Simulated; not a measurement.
# Ionisation potential and electron affinity of HfSeS (1T monolayer (Janus)), part 2 of 2

Aim: where the band edges of HfSeS (1T monolayer (Janus)) lie below the vacuum, level by level.

Density functionals and G0W0, plane waves, PAW, Coulomb interaction cut off across the vacuum. Known limits of the many-body steps: not at the basis limit; coarse mesh for a sheet; no spin-orbit coupling.

So far. Step 3 (HSE06, 6×6×1 mesh): The gap stands +0.75 eV against PBE. Step 4 (PBE0, 6×6×1 mesh): The gap stands +1.41 eV against PBE.

### 5. G0W0@PBE, 135 bands, 6×6×1 mesh

Now the one-shot GW correction: screening in the RPA, then the self-energy of the levels asked for. This step takes PAW set soft_1 files.

This step: G0W0 on PBE, plane waves, PAW; PAW set soft_1.

input.yaml

```yaml
crystal:
  lattice:
    - [3.7179336026, 0.0, 0.0]
    - [-1.8589668013, 3.2198249494, 0.0]
    - [0.0, 0.0, 29.2]
  atoms:
    - { symbol: Hf, position: [0.0, 0.0, 0.5040334804] }
    - { symbol: S, position: [0.3333333333, 0.6666666667, 0.5515380749] }
    - { symbol: Se, position: [0.6666666667, 0.3333333333, 0.4484619251] }
  periodic: [true, true, false]
kpoints:
  mp_grid: { grid: [6, 6, 1] }
hamiltonian:
  xc: pbe
  pseudopotentials: { kind: paw, paw: { folder: soft_1 } }
scf:
  occupations: { method: fixed }
gw:
  n_empty_bands: 111
  ecut_chi: 27.0
  qp_bands: [v2, c2]
  qp_kpoints: band_edges
  screening: { model: contour_deformation }
```

On the command line:

```sh
> dft run input.yaml --threads 4 --pin off --max-ram 17510MiB --backend cpu --events-out ev --progress --plain --runs-dir out
```

Numbers of over 12 decimals in the logs are rounded to 6 here.

What it wrote:

```text
[...]
Crystal: 3 atoms, lattice volume = 349.556 Å³
Basis set: ecut = 420 eV, 6865 PW (Γ)
Bands: 29, of which v1, the nominal top of the filled ones, is band 24 counted from 1 (23 counted from 0)
Symmetry: 6 space group operations
[...]
k-points: 7 of 36 (time reversal used)
[...]
1    26     -3.4335   -11.2579    -4.1403   -16.4395  0.7080    -2.3235    -2.3923  root
[...]
6    23     -7.9051   -17.6013     2.9918   -14.3259  0.6921    -8.1929    -8.1886  root
     6    24     -7.8104   -17.7691     2.7456   -14.8416  0.6866    -7.9940    -7.9922  root
     6    25     -3.5050   -10.1811    -4.4898   -15.6958  0.7140    -2.4128    -2.4801  root
     6    26     -2.8984   -11.0285    -4.4183   -16.4964  0.6999    -1.7721    -1.8489  root
[key lines of the parts left out:]
SCF converged after 10 iterations
Free energy (F): -22097.707628 eV
Fermi energy:    -5.813362 eV
```

Elapsed: 28 s, on 4 threads of Arm Neoverse V2, shared host; peak memory 1.2 GiB; 1.8 min of CPU time.

This step gave:

| Quantity | Value |
| --- | --- |
| bands summed | 135 |
| plane waves in the screening matrix | 127 |
| G0W0 gap on the mesh | 1.762 eV |
| k of the valence top | 0, 0, 0 |
| k of the conduction bottom | 0, -0.5, 0 |
| starting gap on the mesh | 0.8536 eV |
| least direct G0W0 gap on the computed points | 2.663 eV |

The gap on the mesh goes from 0.85 eV to 1.76 eV, a correction of +0.91 eV. Between the two edge states, bare exchange in place of the xc potential would open the gap by 6.27 eV, and correlation takes back 5.36 eV.

### 6. G0W0@PBE, 338 bands, 6×6×1 mesh

Another rung: the empty bands reach about as high as the screening cutoff, so the two stay in balance.

input.yaml, as its differences from that of step 5:

```diff
@@ -18,4 +18,4 @@
 gw:
-  n_empty_bands: 111
-  ecut_chi: 27.0
+  n_empty_bands: 314
+  ecut_chi: 54.0
   qp_bands: [v2, c2]
```

What it wrote:

```text
[...]
Crystal: 3 atoms, lattice volume = 349.556 Å³
Basis set: ecut = 420 eV, 6865 PW (Γ)
Bands: 29, of which v1, the nominal top of the filled ones, is band 24 counted from 1 (23 counted from 0)
Symmetry: 6 space group operations
[...]
k-points: 7 of 36 (time reversal used)
[...]
4    26     -3.5255   -10.6843    -4.1270   -15.4846  0.7055    -2.8275    -2.8523  root
     6    23     -7.9051   -17.6013     2.7654   -14.3259  0.6838    -8.4297    -8.4151  root *
     6    24     -7.8104   -17.7691     2.5040   -14.8416  0.6774    -8.2458    -8.2339  root *
     6    25     -3.5050   -10.1811    -4.7985   -15.6958  0.7063    -2.7597    -2.7888  root *
     6    26     -2.8984   -11.0285    -4.7296   -16.4964  0.6912    -2.1267    -2.1601  root *
[key lines of the parts left out:]
SCF converged after 10 iterations
Free energy (F): -22097.707628 eV
Fermi energy:    -5.813362 eV
```

Wall time 2.3 min (4 threads); peak memory 3.1 GiB.

This step gave:

```yaml
bands_summed: 338
plane_waves_in_the_screening_matrix: 299
g0w0_gap_on_the_mesh: 1.794 eV
k_of_the_valence_top: 0, 0, 0
k_of_the_conduction_bottom: 0, -0.5, 0
starting_gap_on_the_mesh: 0.8536 eV
least_direct_g0w0_gap_on_the_computed_points: 2.666 eV
```

Against the run with 6×6×1 mesh, 111 empty bands, screening to 27 eV, PAW set soft_1 files, the gap moves by +0.03 eV.

### 7. G0W0@PBE, 701 bands, 6×6×1 mesh

input.yaml, as its differences from that of step 6:

```diff
@@ -17,5 +17,6 @@
   occupations: { method: fixed }
+  convergence: { dr2_threshold: 1.0e-10 }
 gw:
-  n_empty_bands: 314
-  ecut_chi: 54.0
+  n_empty_bands: 677
+  ecut_chi: 90.0
   qp_bands: [v2, c2]
```

What it wrote:

```text
[...]
Crystal: 3 atoms, lattice volume = 349.556 Å³
Basis set: ecut = 420 eV, 6865 PW (Γ)
Bands: 29, of which v1, the nominal top of the filled ones, is band 24 counted from 1 (23 counted from 0)
Symmetry: 6 space group operations
[...]
k-points: 7 of 36 (time reversal used)
[...]
1    26     -3.4335   -11.2579    -4.6346   -16.4395  0.6949    -2.8722    -2.8865  root
[...]
6    23     -7.9051   -17.6013     2.5872   -14.3259  0.6798    -8.6212    -8.5932  root
     6    24     -7.8104   -17.7691     2.3126   -14.8416  0.6729    -8.4519    -8.4252  root
     6    25     -3.5050   -10.1811    -4.9523   -15.6959  0.7032    -2.9252    -2.9426  root
     6    26     -2.8984   -11.0285    -4.9080   -16.4964  0.6862    -2.3204    -2.3385  root
[key lines of the parts left out:]
SCF converged after 14 iterations
Free energy (F): -22097.707628 eV
Fermi energy:    -5.813366 eV
```

Elapsed: 12 min, on 4 threads; peak memory 8.4 GiB; 48 min of CPU time.

Numbers from this step:

* bands summed: 701
* plane waves in the screening matrix: 651
* G0W0 gap on the mesh: 1.892 eV
* k of the valence top: 0, 0, 0
* k of the conduction bottom: 0, -0.5, 0
* starting gap on the mesh: 0.8536 eV
* least direct G0W0 gap on the computed points: 2.755 eV

Against the run with 6×6×1 mesh, 314 empty bands, screening to 54 eV, PAW set soft_1 files, the gap moves by +0.10 eV.

### 8. Edges on one scale

Energies in eV below the vacuum level of the top face. Times are wall times on 4 threads of Arm Neoverse V2, shared host, good to a factor of about two.

```tsv
level	mesh	ionisation potential	electron affinity	difference	time
PBE	6×6×1	5.80	4.94	0.85	5 s
HSE06	6×6×1	6.35	4.75	1.60	68 s
PBE0	6×6×1	6.68	4.41	2.27	73 s
G0W0@PBE, 135 bands	6×6×1	5.80	4.04	1.76	28 s
G0W0@PBE, 338 bands	6×6×1	6.11	4.32	1.79	2.3 min
G0W0@PBE, 701 bands	6×6×1	6.36	4.47	1.89	12 min
```

### 9. Summary of results

```
PBE                                           : IP 5.80 eV, EA 4.94 eV
HSE06                                         : IP 6.35 eV, EA 4.75 eV
PBE0                                          : IP 6.68 eV, EA 4.41 eV
G0W0@PBE, 701 bands (short of the band limit) : IP 6.36 eV, EA 4.47 eV
estimated G0W0 limit                          : IP 6.59 eV, EA 4.61 eV
known limits                                  : not at the basis limit; coarse mesh for a sheet; no spin-orbit coupling
```

In words: From 135 to 701 bands the ionisation potential grows by +0.56 eV while the gap changes by +0.13 eV. A line in one over the bands estimates limits of 6.59 eV and 4.61 eV; the pair below gives 6.32 eV for the first, so the estimate is still climbing and is likely low. Against PBE, G0W0 at that limit moves the valence edge by −0.80 eV and the conduction edge by +0.33 eV. Absolute G0W0 levels, the valence edge above all, usually converge more slowly with bands than the gap, and all values hold for this one mesh. The mesh in the plane is coarse for a sheet; gap and any exciton binding can still move on denser ones. The many-body steps are scalar-relativistic: spin-orbit coupling is not in them.

[Paths, hosts, dates, memory and timing lines, banners, echoed tables and standing remarks are left out of the program output.]

[Logs are printed without paths, hosts, clocks, repeated set-up lines and the standing remarks that a program may print on its own settings, such as how far it seeks lower states.]

[Runs of the session that timed out or met a known fault of the program may be left out.]

[Cells called generated may have been cut or substituted from an entry of the Crystallography Open Database or the Materials Project.]

[Hosts, paths, dates, database ids (printed as entryN), source tags and the programs' standing remarks are cut or masked in the printed files.]
